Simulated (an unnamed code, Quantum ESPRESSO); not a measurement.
# PbS [001], rock salt: uniaxial strain and lateral response

The c axis is held at a set length while the cell relaxes sideways. How do the lateral strain and the stress follow? The strained cell has c along the load; unstrained it is a = 4.1699 Å, b = 4.1699 Å, c = 5.8972 Å, α = 90.00°, β = 90.00°, γ = 90.00°, with 4 atoms.

Calculated with Quantum ESPRESSO 7.5, PBEsol, GBRV 1.5 ultrasoft potentials, cutoff 680 eV, Fermi–Dirac smearing 0.02 eV, k-mesh 7×7×5, no spin polarisation, no spin-orbit coupling.

Relaxed positions at 0 %:

```csv
atom,x,y,z
Pb,0.0000,0.0000,0.0000
Pb,0.5000,0.5000,0.5000
S,0.0000,0.0000,0.5000
S,0.5000,0.5000,0.0000
```

```
ε_c (%)   a (Å)   c (Å)  ε_a (%)  σ (GPa, tension positive)
     −3  4.1830  5.7203    0.314                      −5.10
     −1  4.1744  5.8382    0.107                      −1.43
      0  4.1699  5.8972    0.000                       0.09
      1  4.1658  5.9561   −0.100                       1.44
      2  4.1615  6.0151   −0.202                       2.62
      3  4.1574  6.0741   −0.302                       3.64
```

**Question.** Fit both responses and give the free strain and the stress at −2 %, a row left out above.

Least squares with y = y0 + y1 ε + y2 ε² (ε in %) gives ε_a = 0.002 + (−0.1028) ε + (0.0005) ε² and σ = 0.09 + (1.453) ε + (−0.092) ε² GPa. The linear terms put the ratio of free to applied strain at −0.103 and the Young modulus at 145 GPa.

At −2 % the free strain comes out as 0.209 %. The run itself gives 0.211 %, so the estimate misses by 0.002 %; the fitted rows themselves lie up to 0.002 % off the law.

The stress comes out as −3.18 GPa. The run itself gives −3.16 GPa, so the estimate misses by 0.02 GPa; the fitted rows themselves lie up to 0.02 GPa off the law.

Along a cube axis ν = C12/(C11 + C12) and Y = (C11 − C12)(C11 + 2C12)/(C11 + C12), so C11 = Y(1 − ν)/[(1 + ν)(1 − 2ν)] = 149 GPa and C12 = 17 GPa.

The negative ε² term means that the crystal stiffens in compression and softens in tension.

The same fit over all rows at other levels or in other programs gives the strain ratio = −0.103 with PBEsol (unnamed code).

Measured cost of this study's runs, whether or not they are used above (PBEsol, PbS), on shared hosts:

| program | run | atoms | k-mesh | cutoff | hardware | runs | wall time |
| --- | --- | --- | --- | --- | --- | --- | --- |
| unnamed code | cell relaxation | 2 | 8×8×8 | 600 eV | 4 threads of Intel Xeon Platinum 8488C (Sapphire Rapids) | 1 | 2.3 s |
| unnamed code | cell relaxation and bands | 4 | 7×7×5 | 600 eV | 4 threads of Intel Xeon Platinum 8488C (Sapphire Rapids) | 7 | 5 to 7.3 s each |

[Logs are printed without paths, hosts, clocks, repeated set-up lines and the standing remarks that a program may print on its own settings, such as how far it seeks lower states.]
